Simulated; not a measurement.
## Electron–phonon scattering in BaNiPt in the AlB2 type

How good a conductor is BaNiPt in the AlB2 type when only phonons scatter, and how much computing does the answer need?

Calculated with an electronic-structure code; DFT PBEsol, scalar-relativistic, plane waves, PAW; PAW set soft_1.

Most raw output is cut from this account.

The structure was built from a prototype and need not be the compound's stable phase.

### Step 1. The structure

The structure is hexagonal, space group P-6m2 (No. 187). Conventional cell: a = 4.612 Å, b = 4.612 Å, c = 4.843 Å, α = 90.00°, β = 90.00°, γ = 120.00°. Ba has 6 Pt at 3.60 Å and 6 Ni at 3.60 Å nearest. Pt has 3 Ni at 2.66 Å and 6 Ba at 3.60 Å nearest. Nearest to Ni lie 3 Pt at 2.66 Å and 6 Ba at 3.60 Å. Farther neighbours are not listed.

Coordinates:

```cif
data_structure
_symmetry_space_group_name_H-M 'P 1'
_symmetry_Int_Tables_number 1
_cell_length_a 4.6122
_cell_length_b 4.6122
_cell_length_c 4.8428
_cell_angle_alpha 90.000
_cell_angle_beta 90.000
_cell_angle_gamma 120.000
_cell_volume 89.22
loop_
_atom_site_label
_atom_site_type_symbol
_atom_site_fract_x
_atom_site_fract_y
_atom_site_fract_z
_atom_site_occupancy
Ba1 Ba 0.00000 0.00000 0.00000 1
Pt2 Pt 0.33333 0.66667 0.50000 1
Ni3 Ni 0.66667 0.33333 0.50000 1
```

### Step 2. Rough relaxation

Large forces or a large pressure at the start call for a first relaxation with loose thresholds.

The input, input.yaml:

```yaml
crystal:
  lattice:
    - [4.61219, 0.0, 0.0]
    - [-2.30609, 3.99427, 0.0]
    - [0.0, 0.0, 4.8428]
  atoms:
    - { symbol: Ba, position: [0.0, 0.0, 0.0] }
    - { symbol: Pt, position: [0.33333333, 0.66666667, 0.5] }
    - { symbol: Ni, position: [0.66666667, 0.33333333, 0.5] }
kpoints:
  mp_grid: { grid: [6, 6, 4] }
hamiltonian:
  xc: pbesol
  pseudopotentials: { kind: paw, paw: { folder: soft_1 }, xc_functional: pbe }
scf:
  occupations: { method: gaussian, width: 0.1 }
output:
  forces: true
  stress: true
  eigenvalues: true
relax:
  adjacent_minimum: "off"
  f_tol: 0.05
  max_steps: 80
  cell: { stress_tol: 0.5 }
```

The run is started by

```bash
dft run input.yaml --threads 4 --pin off --max-ram 12288MiB --backend cpu --events-out ev --progress --plain --runs-dir out
```

The job ended after 13 s (4 threads of Intel Xeon Platinum 8488C (Sapphire Rapids), shared host; peak memory 0.53 GiB; 46 s of CPU time).

This run has no spin polarisation, although Ni can carry a moment.

Step by step:

```
step  energy less that of the first step (eV)  largest force component (eV/Å)  pressure (GPa)  volume (Å³)
   1                                   0.0000                          0.0000          -11.81        89.22
   2                                  -0.7299                          0.0000           -8.33        78.65
   3                                  -1.0398                          0.0000           -0.07        68.88
   4                                  -1.0407                          0.0000           -0.01        68.65
  5*                                  -1.0361                          0.0000            0.00        68.65
```

Relaxation steps marked * repeat the geometry before them on a plane-wave basis chosen anew for their cell, so energy and pressure can jump there.

Forces are held to the 12 operations that the run works with; a distortion that breaks them can't arise in this run.

```
conventional cell, symmetrised  before  after   change
                         a (Å)   4.612  4.171   -9.6 %
                         b (Å)   4.612  4.171   -9.6 %
                         c (Å)   4.843  4.556   -5.9 %
              volume (Å³/atom)   29.74  22.88  -23.1 %
```

The relaxed structure:

```xyz
3
Lattice="4.1711 0.0000 0.0000 -2.0855 3.6123 0.0000 0.0000 0.0000 4.5563" Properties=species:S:1:pos:R:3 pbc="T T T"
Ba    0.0000    0.0000    0.0000
Pt    0.0000    2.4082    2.2781
Ni    2.0855    1.2041    2.2781
```

This step gave:

```yaml
pressure: -0.003723 GPa
volume_per_atom: 22.88 Å³/atom
metallic_on_mesh: yes
gap_on_the_k_mesh: 0 eV
```

The largest force is now zero by symmetry and the largest stress component 0.082 GPa.

### Step 3. Relaxation

The structure is brought to rest under this functional.

input.yaml, the sections that differ from step 2:

```yaml
crystal:
  lattice:
    - [4.1710961113, -2.6107e-06, 0.0]
    - [-2.0855457948, 3.6122764994, 0.0]
    - [0.0, 0.0, 4.5562696162]
  atoms:
    - { symbol: Ba, position: [0.0, 0.0, 0.0] }
    - { symbol: Pt, position: [0.3333333333, 0.6666666667, 0.5] }
    - { symbol: Ni, position: [0.6666666667, 0.3333333333, 0.5] }
kpoints:
  mp_grid: { grid: [9, 9, 6] }
relax:
  adjacent_minimum: "off"
  f_tol: 0.005
  max_steps: 80
  cell: { stress_tol: 0.05 }
# hamiltonian, scf, output: as in step 2
```

Wall time 14 s (4 threads); peak memory 0.52 GiB; 52 s of CPU time.

Step by step:

```
step  energy less that of the first step (eV)  largest force component (eV/Å)  pressure (GPa)  volume (Å³)
   1                                   0.0000                          0.0000           -0.04        68.65
   2                                   0.0000                          0.0000            0.02        68.57
   3                                   0.0000                          0.0000            0.02        68.57
```

The log counts 1 steps on a newly chosen plane-wave basis, not all of them marked here; energy and pressure can jump at such steps.

```csv
"conventional cell, symmetrised",before,after,change
a (Å),4.171,4.171,+0.0 %
b (Å),4.171,4.171,+0.0 %
c (Å),4.556,4.551,-0.1 %
volume (Å³/atom),22.88,22.86,-0.1 %
```

Final coordinates:

```cif
data_structure
_symmetry_space_group_name_H-M 'P 1'
_symmetry_Int_Tables_number 1
_cell_length_a 4.1712
_cell_length_b 4.1712
_cell_length_c 4.5510
_cell_angle_alpha 90.000
_cell_angle_beta 90.000
_cell_angle_gamma 120.000
_cell_volume 68.57
loop_
_atom_site_label
_atom_site_type_symbol
_atom_site_fract_x
_atom_site_fract_y
_atom_site_fract_z
_atom_site_occupancy
Ba1 Ba 0.00000 0.00000 0.00000 1
Pt2 Pt 0.33333 0.66667 0.50000 1
Ni3 Ni 0.66667 0.33333 0.50000 1
```

Numbers from this step:

- pressure: 0.02203 GPa
- volume per atom: 22.86 Å³/atom

The largest force is now zero by symmetry and the largest stress component 0.024 GPa.

### Step 4. Tight relaxation

No force is left; the cell is relaxed once more with another smearing and tight thresholds.

input.yaml, the sections that differ from step 3:

```yaml
crystal:
  lattice:
    - [4.1712348909, -2.6107e-06, 0.0]
    - [-2.0856151845, 3.6123966861, 0.0]
    - [0.0, 0.0, 4.5509862181]
  atoms:
    - { symbol: Ba, position: [0.0, 0.0, 0.0] }
    - { symbol: Pt, position: [0.3333333333, 0.6666666667, 0.5] }
    - { symbol: Ni, position: [0.6666666667, 0.3333333333, 0.5] }
scf:
  occupations: { method: methfessel_paxton, width: 0.2 }
relax:
  adjacent_minimum: "off"
  f_tol: 0.001
  max_steps: 60
  cell: { stress_tol: 0.01 }
# kpoints, hamiltonian, output: as in step 3
```

It took 12 s on 4 threads; peak memory 0.55 GiB; 44 s of CPU time.

Little changed from the start: no atom moved by 0.005 Å and no cell edge by 0.1 %.

Numbers from this step:

```yaml
pressure: 0.001503 GPa
volume_per_atom: 22.84 Å³/atom
```

The largest force is now zero by symmetry and the largest stress component 0.0022 GPa, small enough for phonons.

### Step 5. Phonons: q 2×2×2, k 4×4×4

Couplings are defined for a stable lattice alone, so phonons come first.

The input, input.yaml:

```yaml
crystal:
  lattice:
    - [4.1712653537, -2.6107e-06, 0.0]
    - [-2.0856304159, 3.6124230676, 0.0]
    - [0.0, 0.0, 4.5482252465]
  atoms:
    - { symbol: Ba, position: [0.0, 0.0, 0.0] }
    - { symbol: Pt, position: [0.3333333333, 0.6666666667, 0.5] }
    - { symbol: Ni, position: [0.6666666667, 0.3333333333, 0.5] }
kpoints:
  mp_grid: { grid: [4, 4, 4] }
hamiltonian:
  xc: pbesol
  pseudopotentials: { kind: paw, paw: { folder: soft_1 }, xc_functional: pbe }
scf:
  occupations: { method: methfessel_paxton, width: 0.2 }
output:
  eigenvalues: true
phonons:
  method: dfpt
  qmesh: [2, 2, 2]
  temperatures: { t_max: 1000, t_step: 50 }
  qpath:
    path:
      - [[0.0, 0.0, 0.0], [0.5, 0.0, 0.0], [0.33333333, 0.33333333, 0.0], [0.0, 0.0, 0.0], [0.0, 0.0, 0.5], [0.5, 0.0, 0.5], [0.33333333, 0.33333333, 0.5], [0.0, 0.0, 0.5]]
      - [[0.5, 0.0, 0.5], [0.5, 0.0, 0.0]]
      - [[0.33333333, 0.33333333, 0.5], [0.33333333, 0.33333333, 0.0]]
    npoints: 10
```

Elapsed: 59 s, on 4 threads; peak memory 0.74 GiB.

Numbers from this step:

```yaml
zero_point_energy: 0.06758 eV/cell
share_of_imaginary_modes_in_the_plain_interpolation_between_solved_wavevectors: 0
highest_frequency_solved_or_plainly_interpolated: 247.9 cm⁻¹
debye_temperature_second_moment: 258 K
```

Solved on the 2×2×2 mesh alone; all other wavevectors are interpolated. The phonon branches at the labelled points (cm⁻¹):

```
    point  branch 1  branch 2  branch 3  branch 4  branch 5  branch 6  branch 7  branch 8  branch 9
        Γ         0         0         0        75        75       103       146       246       246
  halfway        37        40        74        86        94        98       136       239       244
        M        56        63        73        86       106       124       131       228       242
  halfway        66        66        80        87       102       121       131       225       243
        K        69        75        89        92        94       117       132       222       244
  halfway        43        48        76        92        97       100       133       236       244
        Γ         0         0         0        75        75       103       146       246       246
  halfway        28        28        59        71        71       108       146       245       245
        A        44        44        64        64        84       114       146       244       244
  halfway        52        65        68        80        90       114       135       238       244
        L        58        63        72        92        96       125       130       229       245
  halfway        62        67        76        92        95       123       129       226       247
        H        61        75        78        93        94       122       129       223       248
  halfway        57        64        71        84        92       116       132       236       245
        A        44        44        64        64        84       114       146       244       244
jump to L        58        63        72        92        96       125       130       229       245
  halfway        57        66        73        86       101       125       130       228       244
        M        56        63        73        86       106       124       131       228       242
jump to H        61        75        78        93        94       122       129       223       248
  halfway        66        75        85        91        94       119       130       222       246
        K        69        75        89        92        94       117       132       222       244
```

Lowest modes at the softest wavevector of the mesh. The modes at q = (0.000, 0.000, 0.500) (shares of kinetic energy by element, %):

```csv
mode,frequency (cm⁻¹),Ba %,Pt %,Ni %
1,43.5,0,79,21
2,43.5,0,79,21
3,64.0,100,0,0
4,64.0,100,0,0
5,84.0,0,92,8
6,113.9,100,0,0
```

Displacements in mode 2 (43.5 cm⁻¹), the largest set to 1, in the home cell (x, y, z of the real part, then of the imaginary part):
```
Ba1  0.00  0.00  0.00  0.00  0.00  0.00
Pt2 -0.30  0.99  0.00  0.39  0.12  0.00
Ni3 -0.29  0.95  0.00  0.38  0.12  0.00
```

Displacements in mode 6 (113.9 cm⁻¹), the largest set to 1, in the home cell:
```
Ba1 0.00 0.00 1.00
Pt2 0.00 0.00 0.00
Ni3 0.00 0.00 0.00
```

Among the solved wavevectors the lowest mode, translations apart, is 43.5 cm⁻¹, so these are real on this k mesh.

### Step 6. Resistivity: q 2×2×2, k 4×4×4, scattering 8×8×8

The cheapest meshes give a first estimate and the cost of a run.

input.yaml, as its differences from that of step 5:

```diff
@@ -28 +28,6 @@
     npoints: 10
+  electrical_resistivity:
+    mesh: [8, 8, 8]
+    temperatures: [20.0, 50.0, 77.0, 100.0, 150.0, 200.0, 300.0, 400.0, 600.0, 800.0]
+  superconductivity: { mesh: [8, 8, 8], eliashberg_equations: false }
+  electron_occupations: "off"
```

Elapsed: 2.1 min, on 4 threads; peak memory 0.95 GiB; 7.1 min of CPU time.

This step gave:

| Item | Value |
| --- | --- |
| resistivity at 300 K | 28.87 μΩ cm, mean of the axes |
| coupling constant λ | 0.08268 |
| density of states at the Fermi level | 0.2984 states/eV a spin and cell |
| log mean phonon energy ħω_log | 13.39 meV |
| transport coupling constant λ_tr | 0.08535, 0.08535, 0.07558 (xx, yy, zz) |
| Drude plasma energy | 1.888, 1.888, 1.479 eV (xx, yy, zz) |
| resistivity times mean free path | 50.26, 50.26, 124.5 × 10⁻¹⁶ Ω m² (xx, yy, zz) |
| second-moment phonon energy ħω₂ | 18.47 meV |

Resistivity, by row:

```csv
T (K),ρ_xx (μΩ cm),ρ_yy,ρ_zz,"ρ by Ziman's lowest order, mean","ρ by relaxation times, mean",within 2 % of the coarser mesh
20,0.1333,0.1333,0.2009,0.2639,0.1612,no
50,2.153,2.153,3.721,2.996,2.594,no
77,4.756,4.756,7.863,6.115,5.573,no
100,7.14,7.14,11.23,8.871,8.176,no
150,12.34,12.34,17.96,14.96,13.67,no
200,17.31,17.31,24,21.26,18.8,no
300,26.21,26.2,34.2,35.1,27.8,no
400,33.45,33.45,41.68,50.87,34.86,no
600,42.34,42.34,48.72,86.29,42.71,no
800,45.69,45.69,49.74,122.5,44.99,no
```

Some states were left unconverged by the eigensolver. By its own test the run is not converged in the mesh. λ = 0.0827 and 28.9 μΩ cm at 300 K. The run's own test puts 29 % between its two finest meshes on the component of the resistivity at 300 K that moves most, so it is not converged. By the run's own test λ moves by 24 % between its two finest scattering meshes.

### Step 7. Electron–phonon run: q 3×3×2, k 6×6×6, scattering 12×12×8

The next rung changes the q mesh, which sets the reach of the force constants and couplings; the k mesh of the density and its response; the scattering mesh, which samples the Fermi surface; the phonon self-energy between the q points, now taken in.

input.yaml, as its differences from that of step 6:

```diff
@@ -10,3 +10,3 @@
 kpoints:
-  mp_grid: { grid: [4, 4, 4] }
+  mp_grid: { grid: [6, 6, 6] }
 hamiltonian:
@@ -20,3 +20,3 @@
   method: dfpt
-  qmesh: [2, 2, 2]
+  qmesh: [3, 3, 2]
   temperatures: { t_max: 1000, t_step: 50 }
@@ -29,5 +29,4 @@
   electrical_resistivity:
-    mesh: [8, 8, 8]
+    mesh: [12, 12, 8]
     temperatures: [20.0, 50.0, 77.0, 100.0, 150.0, 200.0, 300.0, 400.0, 600.0, 800.0]
-  superconductivity: { mesh: [8, 8, 8], eliashberg_equations: false }
-  electron_occupations: "off"
+  superconductivity: { mesh: [12, 12, 8] }
```

It took 9.9 min on 4 threads; peak memory 6.3 GiB.

Numbers from this step:

| Property | Result |
| --- | --- |
| zero point energy | 0.06840 eV/cell |
| highest frequency, solved or plainly interpolated | 254.1 cm⁻¹ |
| Debye temperature (second moment) | 260 K |
| resistivity at 300 K | 30.2 μΩ cm, mean of the axes |
| coupling constant λ | 0.07318 |
| density of states at the Fermi level | 0.2664 states/eV a spin and cell |
| log mean phonon energy ħω_log | 12.65 meV |
| transport coupling constant λ_tr | 0.07809, 0.07809, 0.07088 (xx, yy, zz) |
| Drude plasma energy | 1.722, 1.722, 1.597 eV (xx, yy, zz) |
| resistivity times mean free path | 60.78, 60.78, 99.66 × 10⁻¹⁶ Ω m² (xx, yy, zz) |
| second-moment phonon energy ħω₂ | 17.54 meV |

Phonon-limited, linearised Boltzmann equation on a 12x12x8 mesh. Resistivity against temperature; values in μΩ cm:

| temperature (K) | along x | along z |
| --- | --- | --- |
| 20 | 0.174 | 0.165 |
| 50 | 2.57 | 2.92 |
| 77 | 5.51 | 6.28 |
| 100 | 8.12 | 9.14 |
| 150 | 13.8 | 15.1 |
| 200 | 19.4 | 20.9 |
| 300 | 29.8 | 31.1 |
| 400 | 37.7 | 38.0 |
| 600 | 44.6 | 43.0 |
| 800 | 45.9 | 43.3 |

Some states were left unconverged by the eigensolver. By its own test the run is not converged in the mesh. λ = 0.0732 and 30.2 μΩ cm at 300 K, against 0.0827 and 28.9 in the run with q 2×2×2, k 4×4×4, scattering 8×8×8 (-11.5 % and +4.6 %). The run's own test puts 37 % between its two finest meshes on the component of the resistivity at 300 K that moves most, more than that change. By the run's own test λ moves by 48 % between its two finest scattering meshes.

### Step 8. Coupling and resistivity: scattering mesh 18×18×12

The next rung changes the scattering mesh, which samples the Fermi surface.

input.yaml, as its differences from that of step 7:

```diff
@@ -29,4 +29,4 @@
   electrical_resistivity:
-    mesh: [12, 12, 8]
+    mesh: [18, 18, 12]
     temperatures: [20.0, 50.0, 77.0, 100.0, 150.0, 200.0, 300.0, 400.0, 600.0, 800.0]
-  superconductivity: { mesh: [12, 12, 8] }
+  superconductivity: { mesh: [18, 18, 12] }
```

It took 11 min on 4 threads; peak memory 6.4 GiB; 41 min of CPU time.

This step gave:

| Property | Result |
| --- | --- |
| resistivity at 300 K | 27.38 μΩ cm, mean of the axes |
| coupling constant λ | 0.07014 |
| density of states at the Fermi level | 0.2437 states/eV a spin and cell |
| log mean phonon energy ħω_log | 12.52 meV |
| transport coupling constant λ_tr | 0.07187, 0.07187, 0.07055 (xx, yy, zz) |
| Drude plasma energy | 1.721, 1.721, 1.815 eV (xx, yy, zz) |
| resistivity times mean free path | 62.51, 62.51, 96.11 × 10⁻¹⁶ Ω m² (xx, yy, zz) |
| second-moment phonon energy ħω₂ | 17.38 meV |

Some states were left unconverged by the eigensolver. By its own test the run is not converged in the mesh. λ = 0.0701 and 27.4 μΩ cm at 300 K, against 0.0732 and 30.2 in the run with q 3×3×2, k 6×6×6, scattering 12×12×8 (-4.2 % and -9.3 %). The run's own test puts 37 % between its two finest meshes on the component of the resistivity at 300 K that moves most, more than that change. By the run's own test λ moves by 17 % between its two finest scattering meshes.

(Continued in part 2 of 2.)

[Logs are printed without paths, hosts, clocks, repeated set-up lines and the standing remarks that a program may print on its own settings, such as how far it seeks lower states.]

[Hosts, paths, dates, database ids (printed as entryN), source tags and the programs' standing remarks are cut or masked in the printed files.]
